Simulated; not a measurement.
# CN on Al(100), ontop start, 2x2 cell: photoemission fingerprints

Aim: how the adsorbate changes the work function, the valence spectrum and the core levels in CN on Al(100), ontop start, 2x2 cell.

Method: DFT, PBE, plane-wave PAW, default files, scalar-relativistic.

## Step 1: The starting structure

The cell holds 5 atoms: 5 Al. Its edges and angles: a = 2.857 Å, b = 2.857 Å, c = 23.080 Å, α = 90.0°, β = 90.0°, γ = 90.0°. It derives from Al. Vacuum lies along c.

## Step 2: The clean face

The clean face is the reference for what the added atoms change.

File input.yaml:

```yaml
crystal:
  lattice:
    - [2.856711396, 0.0, 0.0]
    - [0.0, 2.856711396, 0.0]
    - [0.0, 0.0, 23.08]
  atoms:
    - { symbol: Al, position: [0.0, 0.0, 0.675043328] }
    - { symbol: Al, position: [0.5, 0.5, 0.587521664] }
    - { symbol: Al, position: [0.0, 0.0, 0.5] }
    - { symbol: Al, position: [0.5, 0.5, 0.412478336] }
    - { symbol: Al, position: [0.0, 0.0, 0.324956672] }
kpoints:
  mp_grid: { grid: [14, 14, 1] }
scf:
  occupations: { method: fermi_dirac, width: 0.05 }
  n_extra_bands: 12
hamiltonian:
  xc: pbe
  pseudopotentials: { kind: paw }
output:
  forces: true
  write_potential: true
  volumetric_format: []
  dos:
    projected: true
    de: 0.05
    e_range: [-30, 12]
    method: { smearing: { sigma: 0.1, scheme: gaussian } }
efield:
  axis: 3
  dipole_correction: true
relax:
  f_tol: 0.03
  max_steps: 50
  constraints: [{ sites: [2, 3, 4] }]
```

Run with:

```sh
dft run input.yaml --threads 4 --pin off --max-ram 12288MiB --backend cpu --events-out ev --progress --plain --runs-dir out
```

Numbers of over 12 decimals in the logs are rounded to 6 here.

Log:

```text
scf.n_extra_bands = 12 over 8 filled bands (N_el = 15.0): the run solves 20 bands
Engine: dft, aarch64-unknown-linux-gnu
Pseudopotentials: kind: paw
Pseudopotential: Al, paw, valence charge 3, recommended cutoff 420 eV (normal), Al.paw
Functional definition: PBE
  parameter kappa = 0.804
  parameter beta = 0.066725
  exchange = pbe_x(kappa = kappa, mu = beta*pi^2/3)
  correlation = pbe_c(beta = beta)
Crystal: 5 atoms, lattice volume = 188.351 Å³
Basis set: ecut = 420 eV, 3697 PW (Γ), exchange–correlation on 40×40×320 points (8 copies of the dense FFT grid, shifted against one another)
Bands: 20, of which v1, the nominal top of the filled ones, is band 8 counted from 1 (7 counted from 0)
Symmetry: 8 space group operations
k-points: 36 of 196
Non-local potential: Al, projectors of the file, l = 0: 2, l = 1: 2, l = 2: 1
PAW form: soft (Blöchl's): semilocal exchange-correlation on the pseudo side does not see the compensation charge
PAW one-centre angular grid: Al, 110 points (default); XC on 64 Gauss nodes
Initial density: superposition of atomic densities (neutral atoms: chi_scale 0, normalization atom), corrected by the library's trained network
Initial wavefunctions: pseudopotential atomic-orbital guess
Functional: x = pbe(κ = 0.804, μ = 0.219515), c = pbe(β = 0.066725)
SCF iter   1: F=—  HF=-2686.563468 eV  |F-HF|=—  |Δ(HF+E_count)|=         —  Δρ=1.00e-3  dr2=5.78e-3  ethr=1.77e-3  p=-0.000 e·Å  D=-1.46e-14 V/Å  ΔV_dip=0.00 eV  dr2_dipole=6.12e-7  V_vac-E_F(+/−)=4.17/4.17 eV  ⟨swp⟩=9.0  Hψ=5499  notcnv=0  defer=48
efield: sawtooth ramp at fractional position 0.9500 (placed from the atoms, in the widest stretch of the axis that holds none; the zero of the levels goes with the place), width 0.1000; the density the first Hamiltonian is built on has a dipole p = -0.000 e·Å; the dipole correction subtracts the counter field D = -1.46e-14 V/Å, which shifts the + side's vacuum level by +0.00 eV against the − side's; the planar-averaged density in the ramp window peaks in size at 1.2e-4 e/Å³
preconditioner: auto → LDOS  [metal: Δε(μ)=0.010 eV  Ē_g=8.641 eV  σ=0.050 eV  W_gap=0.05  n_scr=12 (ndim 8)  ℏωp=10.5 eV  f_vac=0.443  D(μ)=3.04/eV (n_scr^D=12)  β→1.0]
SCF iter   2: F=—  HF=-2686.563273 eV  |F-HF|=—  |Δ(HF+E_count)|=   1.95e-4  Δρ=3.86e-4  dr2=6.46e-4  ethr=3.85e-5  p=-0.000 e·Å  D=-7.08e-7 V/Å  ΔV_dip=0.00 eV  dr2_dipole=4.81e-7  V_vac-E_F(+/−)=4.29/4.29 eV  ⟨swp⟩=2.9  Hψ=1506  notcnv=0  defer=140
SCF iter   3: F=—  HF=-2686.563384 eV  |F-HF|=—  |Δ(HF+E_count)|=   1.11e-4  Δρ=1.05e-4  dr2=1.30e-4  ethr=4.31e-6  p=-0.000 e·Å  D=-2.58e-6 V/Å  ΔV_dip=0.00 eV  dr2_dipole=2.83e-8  V_vac-E_F(+/−)=4.29/4.29 eV  ⟨swp⟩=2.5  Hψ=892  notcnv=0  defer=140
iter 4 did not close the SCF: its close was put off for the readings that it lacked (scf_convergence_deferred on its scf_iter line)
SCF iter   4: F=-2686.563384 eV  HF=-2686.563380 eV  |F-HF|=4.02e-6  |Δ(HF+E_count)|=   3.75e-6  Δρ=3.29e-5  dr2=3.48e-6  ethr=8.69e-7  p=0.000 e·Å  D=7.74e-7 V/Å  ΔV_dip=-0.00 eV  dr2_dipole=1.32e-9  V_vac-E_F(+/−)=4.28/4.28 eV  ⟨swp⟩=2.3  Hψ=771  notcnv=0  defer=139
iter 5 did not close the SCF: its close was put off for the readings that it lacked (scf_convergence_deferred on its scf_iter line)
SCF iter   5: F=-2686.563385 eV  HF=-2686.563385 eV  |F-HF|=2.34e-7  |Δ(HF+E_count)|=   4.92e-6  Δρ=6.50e-6  dr2=1.37e-7  ethr=2.32e-8  p=0.000 e·Å  D=6.46e-8 V/Å  ΔV_dip=-0.00 eV  dr2_dipole=1.14e-10  V_vac-E_F(+/−)=4.28/4.28 eV  ⟨swp⟩=2.5  Hψ=993  notcnv=0  defer=139
SCF iter   6: F=-2686.563385 eV  HF=-2686.563385 eV  |F-HF|=5.95e-9  |Δ(HF+E_count)|=   2.63e-7  Δρ=1.50e-6  dr2=1.34e-8  ethr=9.15e-10  p=0.000 e·Å  D=3.14e-7 V/Å  ΔV_dip=-0.00 eV  dr2_dipole=5.69e-11  V_vac-E_F(+/−)=4.28/4.28 eV  ⟨swp⟩=13.4  Hψ=5200  notcnv=0
SCF 1 converged in 6 iterations: F = -2686.563385 eV  dr2 = 1.34e-8
  greatest PAW one-centre occupation: 0.476 electrons in one spin orbital (limit 2), on the Al atom at site 4 (counted from 0), in its partial waves of l = 0
relax step   1: F+E_penalty+E_count = -2686.56338523 eV  Δ(F+E_penalty+E_count) = +0.000e0 eV  max|allowed force component| = 7.741e-2 eV/Å  Δτ_max = 0.0000 Å  (6 SCF iters, dr2 threshold 2.25e-5 eV, accepted)
Initial density: handed on by an earlier stage of this run
Initial wavefunctions: those handed on with the density
iter 1 solved again at ethr=1.84e-4 eV; its pass at ethr=3.10e-3 eV (dr2=2.76e-2 eV) is discarded
SCF iter   1: F=—  HF=-2686.567429 eV  |F-HF|=—  |Δ(HF+E_count)|=         —  Δρ=9.74e-4  dr2=2.57e-2  ethr=1.84e-4  p=0.000 e·Å  D=3.10e-7 V/Å  ΔV_dip=-0.00 eV  dr2_dipole=6.62e-5  V_vac-E_F(+/−)=4.27/4.27 eV  ⟨swp⟩=2.0  Hψ=3077  notcnv=0  defer=165
efield: sawtooth ramp at fractional position 0.9500 (handed on by an earlier solve), width 0.1000; the density the first Hamiltonian is built on has a dipole p = 0.000 e·Å; the dipole correction subtracts the counter field D = 3.10e-7 V/Å, which shifts the + side's vacuum level by -0.00 eV against the − side's; the planar-averaged density in the ramp window peaks in size at 1.2e-6 e/Å³
preconditioner: auto → LDOS  [metal: Δε(μ)=0.017 eV  Ē_g=8.573 eV  σ=0.050 eV  W_gap=0.08  n_scr=12 (ndim 8)  ℏωp=10.5 eV  f_vac=0.437  D(μ)=3.34/eV (n_scr^D=12)  β→1.0]
SCF iter   2: F=—  HF=-2686.565454 eV  |F-HF|=—  |Δ(HF+E_count)|=   1.98e-3  Δρ=3.57e-4  dr2=1.93e-3  ethr=1.71e-4  p=0.000 e·Å  D=4.79e-4 V/Å  ΔV_dip=-0.01 eV  dr2_dipole=1.66e-4  V_vac-E_F(+/−)=4.28/4.29 eV  ⟨swp⟩=1.7  Hψ=616  notcnv=0  defer=165
SCF iter   3: F=—  HF=-2686.565228 eV  |F-HF|=—  |Δ(HF+E_count)|=   2.25e-4  Δρ=1.48e-4  dr2=2.77e-4  ethr=1.29e-5  p=0.001 e·Å  D=7.01e-4 V/Å  ΔV_dip=-0.02 eV  dr2_dipole=1.55e-5  V_vac-E_F(+/−)=4.27/4.29 eV  ⟨swp⟩=2.0  Hψ=888  notcnv=0  defer=165
SCF iter   4: F=—  HF=-2686.565211 eV  |F-HF|=—  |Δ(HF+E_count)|=   1.75e-5  Δρ=2.12e-5  dr2=3.01e-6  ethr=1.85e-6  p=0.001 e·Å  D=6.05e-4 V/Å  ΔV_dip=-0.01 eV  dr2_dipole=4.41e-8  V_vac-E_F(+/−)=4.27/4.29 eV  ⟨swp⟩=1.6  Hψ=613  notcnv=0  defer=165
SCF iter   5: F=—  HF=-2686.565542 eV  |F-HF|=—  |Δ(HF+E_count)|=   3.31e-4  Δρ=7.79e-6  dr2=4.04e-7  ethr=2.01e-8  p=0.001 e·Å  D=6.04e-4 V/Å  ΔV_dip=-0.01 eV  dr2_dipole=4.14e-8  V_vac-E_F(+/−)=4.27/4.29 eV  ⟨swp⟩=2.1  Hψ=932  notcnv=0  defer=165
SCF iter   6: F=-2686.565542 eV  HF=-2686.565542 eV  |F-HF|=7.24e-9  |Δ(HF+E_count)|=   1.49e-8  Δρ=1.95e-6  dr2=2.69e-8  ethr=6.67e-10  p=0.001 e·Å  D=6.12e-4 V/Å  ΔV_dip=-0.01 eV  dr2_dipole=1.06e-8  V_vac-E_F(+/−)=4.27/4.29 eV  ⟨swp⟩=15.1  Hψ=4861  notcnv=0
SCF 2 converged in 6 iterations: F = -2686.565542 eV  dr2 = 2.69e-8
  greatest PAW one-centre occupation: 0.477 electrons in one spin orbital (limit 2), on the Al atom at site 0 (counted from 0), in its partial waves of l = 0
relax step   2: F+E_penalty+E_count = -2686.56554158 eV  Δ(F+E_penalty+E_count) = -2.156e-3 eV  max|allowed force component| = 2.182e-2 eV/Å  Δτ_max = 0.0635 Å  (6 SCF iters, accepted)
NSCF: frozen V_eff on 36 k-points
the band table was solved once a step of the walk had ended and its energy, with any forces and stress, was formed, with the checks that follow a solve (6160 applications of the Hamiltonian). They found nothing against the state; the energy, forces and stress were not computed again (output.eigenvalues in the input reference)
WARN: The input density's exchange-correlation potential varies sharply where the density is thin. Do not read a vacuum level from v_tot or v_xc, or from such a field of the output density. On a cell that repeats whose density bears no net charge and no dipole along the vacuum's axis use v_es (v_loc + v_h of the components); under efield.dipole_correction with no amplitude use v_es + v_field, which holds any external [...]
SCF converged after 6 iterations
Free energy (F): -2686.565542 eV
Harris-Foulkes:  -2686.565542 eV  (|F-HF|=7.24e-9)
Internal energy: -2686.540505 eV  (E = F + TS)
E sigma→0 (E₀):  -2686.553023 eV
Entropy (-TS):   -0.025036 eV (-5.007 meV/atom)
Fermi energy:    1.121737 eV
Dipole field:    D = 0.000755 V/Å  (p = 0.000786 e·Å, saw-weighted, corrected)
Work function:   Φ+ = 4.2723 eV   Φ− = 4.2897 eV
Levels:          The Fermi level and band energies are counted from a zero that moves with the ramp; work functions are not
--- Per-component energies (eV) ---
  E_band       = -44.783108
  E_kinetic    = 108.490489
  E_local      = -2947.065158  (includes V_loc(G=0)·N_el)
  E_nonlocal   = 52.319272
  E_hartree    = 1450.174429
  E_xc         = -195.653782
  E_vxc        = -140.717444  (∫ρ·V_xc dr)
  E_paw        = -2336.479909  (= ΣΔE_a)
  E_vpaw       = -18.155421  (= ΣTr[D̂ρ^β])
  E_aug_tail   = -0.000011  (compensation charges beyond the density's cutoff)
  E_efield     = 0.000000  (sawtooth field / dipole correction)
  E_vefield    = -0.000208  (∫n·V_field dr)
  E_ewald      = 1181.674165
  E_smearing   = -0.025036  (= −TS)
  E_closure    = -0.000000  (closes the sum)
  Σ components = -2686.565542   (vs F -2686.565542, Δ=0.00e0)
--- Forces (eV/Å), atoms counted from 1 ---
  atom   1  Al    -0.00000000     0.00000000    -0.01418725
  atom   2  Al     0.00000000    -0.00000000     0.02182270
  atom   3  Al     0.00000000     0.00000000     0.08292747
  atom   4  Al    -0.00000000    -0.00000000    -0.00649635
  atom   5  Al    -0.00000000    -0.00000000    -0.08409900
  max |Σ_I F_I| component: 3.24e-5 eV/Å
--- Band table (eV; the first three rows and the last of 36) ---
  k-point 0: bands = [... 4 lower, -2.8504, -0.9852, 2.0760, 4.1664, 5.0401, 6.1710, 6.3111, 6.7111, ... 8 higher]
  k-point 1: bands = [... 4 lower, -2.7607, -0.8995, 2.1603, 4.2520, 5.0173, 5.1425, 5.8641, 6.2814, ... 8 higher]
  k-point 2: bands = [... 4 lower, -2.4922, -0.6429, 2.3760, 3.0957, 3.8695, 4.5609, 5.2711, 5.4119, ... 8 higher]
  k-point 35: bands = [... 4 lower, -0.1533, -0.0682, 0.6085, 0.7750, 0.7750, 1.0606, 2.1221, 2.4564, ... 8 higher]
--- Relaxed structure (2 steps of the walk, 2 accepted, 0 SCFs on fresh bases) ---
  F+E_penalty+E_count = -2686.56554158 eV   max|allowed force component| = 2.182e-2 eV/Å
  atoms:
    - { symbol: Al, position: [4.3180437505245866e-18, 0.0, 0.677794] }
    - { symbol: Al, position: [0.5, 0.5, 0.588761] }
    - { symbol: Al, position: [0.0, 0.0, 0.500000] }
    - { symbol: Al, position: [0.5, 0.5, 0.412478] }
    - { symbol: Al, position: [0.0, 0.0, 0.324957] }
```

It took 6.3 s on 4 threads of Arm Neoverse V1, shared host; peak memory 0.6 GiB; 24 s of CPU time.

Relaxation path:

| step | energy less that of the first step (eV) | largest force component (eV/Å) |
| --- | --- | --- |
| 1 | 0.0000 | 0.0774 |
| 2 | -0.0022 | 0.0218 |

The run keeps the 8 symmetry operations that it works with, so distortions that break them were not tested.

The atoms that moved most (Å):

```
atom     dx     dy     dz  length
 Al1  0.000  0.000  0.063   0.063
 Al2  0.000  0.000  0.029   0.029
```

Final coordinates:

```xyz
5
Lattice="2.8567 0.0000 0.0000 0.0000 2.8567 0.0000 0.0000 0.0000 23.0800" Properties=species:S:1:pos:R:3
Al    0.0000    0.0000   15.6435
Al    1.4284    1.4284   13.5886
Al    0.0000    0.0000   11.5400
Al    1.4284    1.4284    9.5200
Al    0.0000    0.0000    7.5000
```

This step gave:

```yaml
free_energy: -2686.5655 eV
energy_at_zero_smearing: -2686.5530 eV
smearing_term_ts: 0.02504 eV
fermi_energy: 1.122 eV
symmetry_operations: 8
zero_of_energy: Fermi level
share_of_occupied_states_in_no_projected_shell: 0.015 of the occupied states in the window
dos_at_the_fermi_level: 3.269 states/eV/cell
work_function_upper_face: 4.274 eV
work_function_lower_face: 4.288 eV
```

The planar mean, electrostatic potential oscillates, so the rows of the table below give means over windows of 2.02 Å about each position, cut where the curve ends. Its maxima inside the range that stand out by 2 % of the span (Å: eV): 8.5: -2.07, 10.5: -2.07, 12.5: -1.86, 14.6: -1.86. Its minima: 7.5: -5.87, 9.5: -6.07, 11.5: -6.08, 13.6: -6.05, 15.6: -5.87.

From the Fermi level. Planar mean, electrostatic potential against z; means over each step:

| z (Å) | planar mean, electrostatic potential (eV) |
| --- | --- |
| 1.01 | 4.29 |
| 3.03 | 4.29 |
| 5.05 | 4.03 |
| 7.07 | -3.08 |
| 9.09 | -4.63 |
| 11.11 | -4.64 |
| 13.13 | -4.53 |
| 15.15 | -4.38 |
| 17.17 | 2.00 |
| 19.19 | 4.26 |
| 21.21 | 4.27 |

The spectra weight each projected shell by its atomic cross section (Dirac–Hartree–Slater) and angular factor, for unpolarised light with the analyser at 60° from the beam. Broadening, on top of any smearing of the DOS itself: a Gaussian of 0.45 eV and a Lorentzian of 0.05 eV plus 0.03 times the binding energy (full widths), Fermi edge at 77 K. Each atom is damped by exp[−depth/(λ cos θ)], θ = 30° from the normal, λ from the universal curve. Curves are cut 10 eV under the photon energy, above any shell that the free atom's threshold puts out of reach, or at the lower edge of the window: 11.2 eV at 21.2 eV, 12.5 eV at 150 eV, 12.5 eV at 1253.6 eV, 12.5 eV at 1486.7 eV and 12.5 eV at 5950 eV. Dipole terms alone, which is rough above 3 keV; no background, satellites or final-state effects.

How the area divides among the shells (%):

| shell | 21.2 eV | 150 eV | 1253.6 eV | 1486.7 eV | 5950 eV |
| --- | --- | --- | --- | --- | --- |
| Al 3s | 56.0 | 44.4 | 80.0 | 82.4 | 94.6 |
| Al 3p | 44.0 | 55.6 | 20.0 | 17.6 | 5.4 |

Cross sections used, in Mb an electron:

```
shell  21.2 eV  150 eV  1253.6 eV  1486.7 eV  5950 eV
Al 3s     0.15   0.028     5.1e-4     3.5e-4   1.0e-5
Al 3p    0.070   0.018     6.9e-5     4.0e-5   3.1e-7
```

At the Fermi level the DOS is 3.27 states/eV a cell, and on the broadened curves Al 3p holds 72 % of the total there.

(Continued in part 2 of 4.)

[Logs are printed without paths, hosts, clocks, repeated set-up lines and the standing remarks that a program may print on its own settings, such as how far it seeks lower states.]

[Hosts, paths, dates, database ids (printed as entryN), source tags and the programs' standing remarks are cut or masked in the printed files.]

[Maps of the electrostatic potential energy from the program leave out the sawtooth potential of an applied field or a dipole correction, so their vacuum need not be flat; work functions include it.]
